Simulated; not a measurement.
**I(V) of Cr(100) / 5 layers LiH / Pt(100)**

Wanted: I(V), the biased transmission and the potential profile of Cr(100) / 5 layers LiH / Pt(100).

Method: plane-wave DFT, PBE+D3(BJ), PAW files; relaxation of a short slab with its lowest layers held; PAW set soft_1, in the first sound run; inputs show where later runs differ.

### Step 1. The structure

The cell holds 18 atoms: 4 Cr, 5 H, 5 Li and 4 Pt. Cell: a = 2.884 Å, b = 2.884 Å, c = 36.676 Å, α = 90.0°, β = 90.0°, γ = 90.0°. It derives from LiH and Cr and Pt. Vacuum lies along c.

### Step 2. Relaxing the junction's middle

The distances at the junction aren't known in advance. A short slab of four layers a side finds them cheaply; its lowest layers are held. D3(BJ) dispersion is added in case the barrier binds weakly; it also acts between the metal's atoms, where it tends to overbind.

The input, input.yaml:

```yaml
crystal:
  lattice:
    - [2.8839, 0.0, 0.0]
    - [0.0, 2.8839, 0.0]
    - [0.0, 0.0, 36.6757678236]
  atoms:
    - { symbol: Cr, position: [0.5, 0.5, 0.163595757] }
    - { symbol: Cr, position: [0.0, 0.0, 0.2029119073] }
    - { symbol: Cr, position: [0.5, 0.5, 0.2422280576] }
    - { symbol: Cr, position: [0.0, 0.0, 0.2815442079] }
    - { symbol: H, position: [0.0, 0.0, 0.3305892705] }
    - { symbol: Li, position: [0.5, 0.5, 0.3305892705] }
    - { symbol: H, position: [0.5, 0.5, 0.3863148194] }
    - { symbol: Li, position: [0.0, 0.0, 0.3863148194] }
    - { symbol: H, position: [0.0, 0.0, 0.4420403682] }
    - { symbol: Li, position: [0.5, 0.5, 0.4420403682] }
    - { symbol: H, position: [0.5, 0.5, 0.4977659171] }
    - { symbol: Li, position: [0.0, 0.0, 0.4977659171] }
    - { symbol: H, position: [0.0, 0.0, 0.5534914659] }
    - { symbol: Li, position: [0.5, 0.5, 0.5534914659] }
    - { symbol: Pt, position: [0.0, 0.0, 0.6062937875] }
    - { symbol: Pt, position: [0.5, 0.5, 0.6557313132] }
    - { symbol: Pt, position: [0.0, 0.0, 0.7051688389] }
    - { symbol: Pt, position: [0.5, 0.5, 0.7546063645] }
kpoints:
  mp_grid: { grid: [9, 9, 1] }
hamiltonian:
  xc: pbe
  dispersion: d3bj
  pseudopotentials: { kind: paw, paw: { folder: soft_1 } }
scf:
  occupations: { method: fermi_dirac, width: 0.1 }
relax:
  f_tol: 0.03
  max_steps: 80
  constraints: [{ sites: [0, 1] }]
output:
  write_potential: true
  write_density: true
  volumetric_format: npy
```

The run is started by

```bash
$ dft run input.yaml --threads 4 --pin off --max-ram 15360MiB --backend cpu --events-out ev --progress --plain --runs-dir out
```

Numbers of over 12 decimals in the logs are rounded to 6 here.

The program printed:

```text
Engine: dft, aarch64-unknown-linux-gnu
Pseudopotentials: kind: paw
Pseudopotential: Cr, paw, valence charge 14, recommended cutoff 420 eV (normal), soft_1/Cr.paw
Pseudopotential: H, paw, valence charge 1, recommended cutoff 420 eV (normal), soft_1/H.paw
Pseudopotential: Li, paw, valence charge 3, recommended cutoff 420 eV (normal), soft_1/Li.paw
Pseudopotential: Pt, paw, valence charge 18, recommended cutoff 420 eV (normal), soft_1/Pt.paw
Functional definition: PBE
  parameter kappa = 0.804
  parameter beta = 0.066725
  exchange = pbe_x(kappa = kappa, mu = beta*pi^2/3)
  correlation = pbe_c(beta = beta)
Crystal: 18 atoms, lattice volume = 305.028 Å³
Basis set: ecut = 420 eV, 5927 PW (Γ), exchange–correlation on 40×40×500 points (8 copies of the dense FFT grid, shifted against one another)
Bands: 92, of which v1, the nominal top of the filled ones, is band 74 counted from 1 (73 counted from 0)
Symmetry: 8 space group operations
Space group: P4mm (ITA 99), of the structure as read, at distance tolerance 6.7e-5 Å
k-points: 15 of 81
Non-local potential: Cr, projectors of the file, l = 0: 3, l = 1: 2, l = 2: 3, l = 3: 1
Non-local potential: H, projectors of the file, l = 0: 2, l = 1: 1
Non-local potential: Li, projectors of the file, l = 0: 3, l = 1: 2, l = 2: 1
Non-local potential: Pt, projectors of the file, l = 0: 3, l = 1: 2, l = 2: 2, l = 3: 1
PAW form: soft (Blöchl's): semilocal exchange-correlation on the pseudo side does not see the compensation charge
PAW one-centre angular grid: Cr, 590 points (default); XC on 64 Gauss nodes
PAW one-centre angular grid: H, 110 points (default); XC on 64 Gauss nodes
PAW one-centre angular grid: Li, 110 points (default); XC on 96 Gauss nodes
PAW one-centre angular grid: Pt, 590 points (default); XC on 64 Gauss nodes
Initial density: superposition of atomic densities (neutral atoms: chi_scale 0, normalization atom)
Initial wavefunctions: pseudopotential atomic-orbital guess
Functional: x = pbe(κ = 0.804, μ = 0.219515), c = pbe(β = 0.066725)
SCF iter   1: F=—  HF=-64735.798270 eV  |F-HF|=—  |Δ(HF+E_count)|=         —  Δρ=1.45e-1  dr2=1.37e3  ethr=3.10e-3  ⟨swp⟩=9.7  Hψ=6421  notcnv=0
preconditioner: auto → LDOS  [metal: Δε(μ)=0.019 eV  Ē_g=5.035 eV  σ=0.100 eV  W_gap=0.05  n_scr=80 (ndim 8)  ℏωp=18.3 eV  f_vac=0.319  D(μ)=11.86/eV (n_scr^D=98)  β→1.0]
SCF iter   2: F=—  HF=-64742.319808 eV  |F-HF|=—  |Δ(HF+E_count)|=    6.52e0  Δρ=2.18e-1  dr2=4.18e2  ethr=3.10e-3  ⟨swp⟩=4.6  Hψ=3762  notcnv=0
SCF iter   3: F=—  HF=-64719.684690 eV  |F-HF|=—  |Δ(HF+E_count)|=    2.26e1  Δρ=5.25e-2  dr2=5.27e1  ethr=3.10e-3  ⟨swp⟩=3.4  Hψ=3499  notcnv=0  defer=3
SCF iter   4: F=—  HF=-64718.192663 eV  |F-HF|=—  |Δ(HF+E_count)|=    1.49e0  Δρ=2.58e-2  dr2=1.60e1  ethr=3.10e-3  ⟨swp⟩=2.7  Hψ=2982  notcnv=0  defer=8
SCF iter   5: F=—  HF=-64718.046535 eV  |F-HF|=—  |Δ(HF+E_count)|=   1.46e-1  Δρ=1.07e-2  dr2=4.68e0  ethr=3.10e-3  ⟨swp⟩=2.9  Hψ=2413  notcnv=0  defer=11
SCF iter   6: F=—  HF=-64718.033797 eV  |F-HF|=—  |Δ(HF+E_count)|=   1.27e-2  Δρ=3.96e-3  dr2=1.55e-1  ethr=3.10e-3  ⟨swp⟩=2.1  Hψ=1616  notcnv=0  defer=11
SCF iter   7: F=—  HF=-64718.026664 eV  |F-HF|=—  |Δ(HF+E_count)|=   7.13e-3  Δρ=4.15e-3  dr2=1.41e-1  ethr=1.05e-4  ⟨swp⟩=2.3  Hψ=2236  notcnv=0  defer=6
SCF iter   8: F=—  HF=-64718.023851 eV  |F-HF|=—  |Δ(HF+E_count)|=   2.81e-3  Δρ=1.81e-3  dr2=3.19e-2  ethr=9.55e-5  ⟨swp⟩=1.5  Hψ=1639  notcnv=0  defer=6
SCF iter   9: F=—  HF=-64718.023407 eV  |F-HF|=—  |Δ(HF+E_count)|=   4.44e-4  Δρ=8.01e-4  dr2=9.62e-3  ethr=2.15e-5  ⟨swp⟩=1.3  Hψ=1404  notcnv=0  defer=6
SCF iter  10: F=—  HF=-64718.022862 eV  |F-HF|=—  |Δ(HF+E_count)|=   5.45e-4  Δρ=3.46e-4  dr2=3.00e-3  ethr=6.50e-6  ⟨swp⟩=1.5  Hψ=1460  notcnv=0  defer=6
SCF iter  11: F=—  HF=-64718.022857 eV  |F-HF|=—  |Δ(HF+E_count)|=   4.54e-6  Δρ=1.42e-4  dr2=1.97e-4  ethr=2.03e-6  ⟨swp⟩=1.8  Hψ=1473  notcnv=0  defer=6
SCF iter  12: F=-64718.022843 eV  HF=-64718.022857 eV  |F-HF|=1.35e-5  |Δ(HF+E_count)|=   3.99e-7  Δρ=5.26e-5  dr2=1.69e-5  ethr=1.52e-8  ⟨swp⟩=10.8  Hψ=11658  notcnv=0
SCF 1 converged in 12 iterations: F = -64718.022843 eV  dr2 = 1.69e-5
  greatest PAW one-centre occupation: 1.000 electrons in one spin orbital (limit 2), on the Cr atom at site 1 (counted from 0), in its partial waves of l = 0
relax step   1: F+E_penalty+E_count = -64718.02284334 eV  Δ(F+E_penalty+E_count) = +0.000e0 eV  max|allowed force component| = 2.037e0 eV/Å  Δτ_max = 0.0000 Å  (12 SCF iters, dr2 threshold 2.25e-5 eV, accepted)
Initial density: handed on by an earlier stage of this run
Initial wavefunctions: those handed on with the density
iter 1 solved again at ethr=3.10e-4 eV; its pass at ethr=3.10e-3 eV (dr2=4.59e-1 eV) is discarded
SCF iter   1: F=—  HF=-64718.459140 eV  |F-HF|=—  |Δ(HF+E_count)|=         —  Δρ=1.10e-2  dr2=4.69e-1  ethr=3.10e-4  ⟨swp⟩=1.1  Hψ=4775  notcnv=0  defer=6
preconditioner: auto → LDOS  [metal: Δε(μ)=0.027 eV  Ē_g=4.899 eV  σ=0.100 eV  W_gap=0.07  n_scr=80 (ndim 8)  ℏωp=18.3 eV  f_vac=0.321  D(μ)=15.31/eV (n_scr^D=134)  β→1.0]
SCF iter   2: F=—  HF=-64718.432442 eV  |F-HF|=—  |Δ(HF+E_count)|=   2.67e-2  Δρ=7.12e-3  dr2=2.80e-1  ethr=3.10e-4  ⟨swp⟩=2.4  Hψ=2477  notcnv=0  defer=6
SCF iter   3: F=—  HF=-64718.408485 eV  |F-HF|=—  |Δ(HF+E_count)|=   2.40e-2  Δρ=3.13e-3  dr2=4.96e-2  ethr=1.89e-4  ⟨swp⟩=2.0  Hψ=2358  notcnv=0  defer=6
SCF iter   4: F=—  HF=-64718.404519 eV  |F-HF|=—  |Δ(HF+E_count)|=   3.97e-3  Δρ=1.23e-3  dr2=6.38e-3  ethr=3.35e-5  ⟨swp⟩=2.0  Hψ=2069  notcnv=0  defer=6
SCF iter   5: F=—  HF=-64718.404025 eV  |F-HF|=—  |Δ(HF+E_count)|=   4.95e-4  Δρ=4.03e-4  dr2=1.42e-3  ethr=4.31e-6  ⟨swp⟩=2.0  Hψ=1637  notcnv=0  defer=6
SCF iter   6: F=—  HF=-64718.403957 eV  |F-HF|=—  |Δ(HF+E_count)|=   6.81e-5  Δρ=1.74e-4  dr2=2.65e-4  ethr=9.61e-7  ⟨swp⟩=2.0  Hψ=1677  notcnv=0  defer=6
SCF iter   7: F=-64718.403898 eV  HF=-64718.403954 eV  |F-HF|=5.55e-5  |Δ(HF+E_count)|=   2.71e-6  Δρ=7.72e-5  dr2=6.02e-5  ethr=6.76e-8  ⟨swp⟩=10.9  Hψ=11576  notcnv=0
SCF 2 converged in 7 iterations: F = -64718.403898 eV  dr2 = 6.02e-5
  greatest PAW one-centre occupation: 1.000 electrons in one spin orbital (limit 2), on the Cr atom at site 2 (counted from 0), in its partial waves of l = 0
relax step   2: F+E_penalty+E_count = -64718.40389827 eV  Δ(F+E_penalty+E_count) = -3.811e-1 eV  max|allowed force component| = 8.226e-1 eV/Å  Δτ_max = 0.1946 Å  (7 SCF iters, dr2 threshold 1.00e-4 eV, accepted)
SCF iter   1: F=—  HF=-64718.617081 eV  |F-HF|=—  |Δ(HF+E_count)|=         —  Δρ=2.09e-2  dr2=1.74e1  ethr=3.10e-3  ⟨swp⟩=4.8  Hψ=3709  notcnv=0  defer=4
[...]
SCF iter   8: F=-64718.476779 eV  HF=-64718.476786 eV  |F-HF|=6.91e-6  |Δ(HF+E_count)|=   6.58e-7  Δρ=2.36e-5  dr2=8.15e-6  ethr=2.86e-8  ⟨swp⟩=11.5  Hψ=11940  notcnv=0
WARN: dispersion: an atom stands within reach of a switch of its C6 between two reference coordination numbers of its element: through that C6 alone, e_disp changes by 0.025 eV or more while the distances to its neighbours run over a stretch of 0.05 Å that contains this geometry (sites counted from 0 in the run's list of atoms or, in a supercell that it derives, in that cell's: here a list of 18) — site 0 (Cr): coordination number 6.664 (about 6.22 to 7.11 with every neighbour 0.05 Å farther or nearer), switch near 6.223 between the references 10.619 (weight 1.00) and 1.827 (weight 0.00), e_disp changing by some 0.10 eV. [rest of the remark cut]
SCF 3 converged in 8 iterations: F = -64718.476779 eV  dr2 = 8.15e-6
relax step   3: F+E_penalty+E_count = -64718.47677911 eV  Δ(F+E_penalty+E_count) = -7.288e-2 eV  max|allowed force component| = 9.343e-1 eV/Å  Δτ_max = 0.1922 Å  (8 SCF iters, dr2 threshold 4.23e-5 eV, accepted)
[...]
relax step   4: F+E_penalty+E_count = -64718.55446784 eV  Δ(F+E_penalty+E_count) = -7.769e-2 eV  max|allowed force component| = 2.355e-1 eV/Å  Δτ_max = 0.2000 Å  (7 SCF iters, dr2 threshold 1.00e-4 eV, accepted)
[...]
relax step   5: F+E_penalty+E_count = -64718.59151748 eV  Δ(F+E_penalty+E_count) = -3.705e-2 eV  max|allowed force component| = 1.761e-1 eV/Å  Δτ_max = 0.1932 Å  (10 SCF iters, dr2 threshold 3.52e-6 eV, accepted)
[...]
relax step   6: F+E_penalty+E_count = -64718.62333725 eV  Δ(F+E_penalty+E_count) = -3.182e-2 eV  max|allowed force component| = 1.000e-1 eV/Å  Δτ_max = 0.1956 Å  (9 SCF iters, dr2 threshold 1.97e-6 eV, accepted)
[...]
relax step   7: F+E_penalty+E_count = -64718.63861592 eV  Δ(F+E_penalty+E_count) = -1.528e-2 eV  max|allowed force component| = 9.695e-2 eV/Å  Δτ_max = 0.1953 Å  (9 SCF iters, dr2 threshold 3.23e-6 eV, accepted)
[...]
relax step   8: F+E_penalty+E_count = -64718.63975124 eV  Δ(F+E_penalty+E_count) = -1.135e-3 eV  max|allowed force component| = 2.383e-2 eV/Å  Δτ_max = 0.0508 Å  (8 SCF iters, dr2 threshold 3.03e-6 eV, accepted)
iter 1 solved again at ethr=1.27e-9 eV; its pass at ethr=3.10e-3 eV (dr2=1.88e-6 eV) is discarded
SCF iter   1: F=—  HF=-64718.639716 eV  |F-HF|=—  |Δ(HF+E_count)|=         —  Δρ=1.10e-5  dr2=1.90e-6  ethr=1.27e-9  ⟨swp⟩=1.1  Hψ=3301  notcnv=0  defer=7
preconditioner: auto → LDOS  [metal: Δε(μ)=0.012 eV  Ē_g=5.028 eV  σ=0.100 eV  W_gap=0.03  n_scr=80 (ndim 8)  ℏωp=18.3 eV  f_vac=0.345  D(μ)=15.32/eV (n_scr^D=134)  β→1.0]
SCF iter   2: F=—  HF=-64718.639753 eV  |F-HF|=—  |Δ(HF+E_count)|=   3.70e-5  Δρ=9.74e-6  dr2=8.27e-7  ethr=1.27e-9  ⟨swp⟩=2.0  Hψ=2207  notcnv=0  defer=7
SCF iter   3: F=—  HF=-64718.639753 eV  |F-HF|=—  |Δ(HF+E_count)|=   6.80e-8  Δρ=4.81e-6  dr2=3.02e-7  ethr=5.59e-10  ⟨swp⟩=2.0  Hψ=2199  notcnv=0  defer=7
SCF iter   4: F=-64718.639753 eV  HF=-64718.639753 eV  |F-HF|=3.44e-8  |Δ(HF+E_count)|=   3.08e-8  Δρ=2.12e-6  dr2=5.76e-8  ethr=6.76e-11  ⟨swp⟩=8.7  Hψ=9331  notcnv=0
SCF 9 converged in 4 iterations: F = -64718.639753 eV  dr2 = 5.76e-8
relax step   9: F+E_penalty+E_count = -64718.63975293 eV  Δ(F+E_penalty+E_count) = -1.682e-6 eV  max|allowed force component| = 2.385e-2 eV/Å  Δτ_max = 0.0000 Å  (4 SCF iters, accepted)
NSCF: frozen V_eff on 15 k-points
the band table was solved once a step of the walk had ended and its energy, with any forces and stress, was formed, with the checks that follow a solve (6108 applications of the Hamiltonian). They found nothing against the state; the energy, forces and stress were not computed again (output.eigenvalues in the input reference)
WARN: The output density's exchange-correlation potential varies sharply where the density is thin. Do not read a vacuum level from v_tot or v_xc, or from such a field of the output density. On a cell that repeats whose density bears no net charge and no dipole along the vacuum's axis use v_es (v_loc + v_h of the components); under efield.dipole_correction with no amplitude use v_es + v_field, which holds any externa [...]
SCF converged after 4 iterations
Free energy (F): -64718.639753 eV
Harris-Foulkes:  -64718.639753 eV  (|F-HF|=3.44e-8)
Internal energy: -64718.154486 eV  (E = F + TS)
E sigma→0 (E₀):  -64718.397119 eV
Entropy (-TS):   -0.485267 eV (-26.959 meV/atom)
Fermi energy:    6.469647 eV
--- Per-component energies (eV) ---
  E_band       = -3371.813510
  E_kinetic    = 3748.019830
  E_local      = -169343.991191  (includes V_loc(G=0)·N_el)
  E_nonlocal   = 892.866309
  E_hartree    = 82782.890674
  E_xc         = -1480.554172
  E_vxc        = -1788.515540  (∫ρ·V_xc dr)
  E_paw        = -42936.258407  (= ΣΔE_a)
  E_vpaw       = -2445.943722  (= ΣTr[D̂ρ^β])
  E_aug_tail   = 0.004567  (compensation charges beyond the density's cutoff)
  E_ewald      = 61624.564543
  E_disp       = -5.696638  (pairwise vdW)
  E_smearing   = -0.485267  (= −TS)
  E_closure    = 0.000000  (closes the sum)
  Σ components = -64718.639753   (vs F -64718.639753, Δ=0.00e0)
--- Forces (eV/Å), atoms counted from 1 ---
  atom   1  Cr     0.00000000     0.00000000     1.83052797
  atom   2  Cr    -0.00000000     0.00000000    -1.82239105
  atom   3  Cr    -0.00000000     0.00000000    -0.01473434
  atom   4  Cr    -0.00000000     0.00000000    -0.00225390
  atom   5  H     -0.00000000     0.00000000    -0.01836301
  atom   6  Li     0.00000000     0.00000000     0.01264444
  atom   7  H     -0.00000000     0.00000000     0.00155111
  atom   8  Li    -0.00000000     0.00000000     0.00380690
  atom   9  H      0.00000000     0.00000000     0.02385486
  atom  10  Li     0.00000000     0.00000000    -0.00589256
  atom  11  H      0.00000000     0.00000000     0.00510860
  atom  12  Li     0.00000000     0.00000000    -0.01553320
  atom  13  H      0.00000000     0.00000000     0.01417454
  atom  14  Li     0.00000000     0.00000000     0.00914952
  atom  15  Pt     0.00000000     0.00000000    -0.01919703
  atom  16  Pt     0.00000000     0.00000000    -0.00483012
  atom  17  Pt    -0.00000000     0.00000000     0.00075088
  atom  18  Pt     0.00000000     0.00000000     0.00160814
  max |Σ_I F_I| component: 1.83e-5 eV/Å
--- Band table (eV; the first three rows and the last of 15) ---
  k-point 0: bands = [... 70 lower, 5.9196, 6.2193, 6.3125, 6.3125, 6.3263, 6.4463, 6.5149, 6.5149, ... 14 higher]
  k-point 1: bands = [... 70 lower, 5.8486, 6.1097, 6.3388, 6.3481, 6.4456, 6.4994, 6.5453, 6.6330, ... 14 higher]
  k-point 2: bands = [... 70 lower, 5.5814, 6.0011, 6.2980, 6.3642, 6.3671, 6.4430, 6.6652, 6.9781, ... 14 higher]
  k-point 14: bands = [... 70 lower, 6.6974, 6.7844, 6.8417, 6.9662, 7.3571, 7.5142, 7.6479, 7.8293, ... 14 higher]
--- Relaxed structure (9 steps of the walk, 9 accepted, 0 SCFs on fresh bases) ---
  F+E_penalty+E_count = -64718.63975293 eV   max|allowed force component| = 2.385e-2 eV/Å
  atoms:
    - { symbol: Cr, position: [0.5, 0.5, 0.163595757] }
    - { symbol: Cr, position: [0.0, 0.0, 0.202912] }
    - { symbol: Cr, position: [0.5, 0.5, 0.243212] }
    - { symbol: Cr, position: [0, 0.0, 0.276155] }
    - { symbol: H, position: [0, 0.0, 0.324555] }
    - { symbol: Li, position: [0.5, 0.5, 0.323981] }
    - { symbol: H, position: [0.5, 0.5, 0.375916] }
    - { symbol: Li, position: [0, 0.0, 0.375665] }
    - { symbol: H, position: [0, 0.0, 0.427863] }
    - { symbol: Li, position: [0.5, 0.5, 0.427664] }
    - { symbol: H, position: [0.5, 0.5, 0.480788] }
    - { symbol: Li, position: [0, 0.0, 0.479261] }
    - { symbol: H, position: [0, 0.0, 0.531829] }
    - { symbol: Li, position: [0.5, 0.5, 0.534070] }
    - { symbol: Pt, position: [0, 0.0, 0.577007] }
    - { symbol: Pt, position: [0.5, 0.5, 0.630386] }
    - { symbol: Pt, position: [0, 0.0, 0.680980] }
    - { symbol: Pt, position: [0.5, 0.5, 0.730580] }
```

Elapsed: 2.1 min, on 4 threads of Arm Neoverse V1, shared host; peak memory 1 GiB; 8.1 min of CPU time.

This run has no spin polarisation, although Cr can carry a moment.

Relaxation path:

```csv
step,energy less that of the first step (eV),largest force component (eV/Å)
1,0.0000,2.0371
2,-0.3811,0.8226
3,-0.4539,0.9343
4,-0.5316,0.2355
5,-0.5687,0.1761
6,-0.6005,0.1000
7,-0.6158,0.0970
8,-0.6169,0.0238
9,-0.6169,0.0239
```

Forces are held to the 8 operations that the run works with; a distortion that breaks them can't arise in this run.

The atoms that moved most (Å):

```csv
atom,dx,dy,dz,length
Pt15,0.000,0.000,-1.074,1.074
Pt16,0.000,0.000,-0.930,0.930
Pt17,0.000,0.000,-0.887,0.887
Pt18,0.000,0.000,-0.881,0.881
H13,0.000,0.000,-0.794,0.794
Li14,0.000,0.000,-0.712,0.712
Li12,0.000,0.000,-0.679,0.679
H11,0.000,0.000,-0.623,0.623
```

Numbers from this step:

```
free energy             : -64718.6398 eV
energy at zero smearing : -64718.3971 eV
Fermi energy            : 6.470 eV
```

One spacing between layers goes from 1.94 Å at the start to 1.57 Å. The largest force component on a free atom ends at 0.024 eV/Å, under the tolerance of 0.03, after 9 steps.

(Continued in part 2 of 2.)

[Logs are printed without paths, hosts, clocks, repeated set-up lines and the standing remarks that a program may print on its own settings, such as how far it seeks lower states.]

[Hosts, paths, dates, database ids (printed as entryN), source tags and the programs' standing remarks are cut or masked in the printed files.]
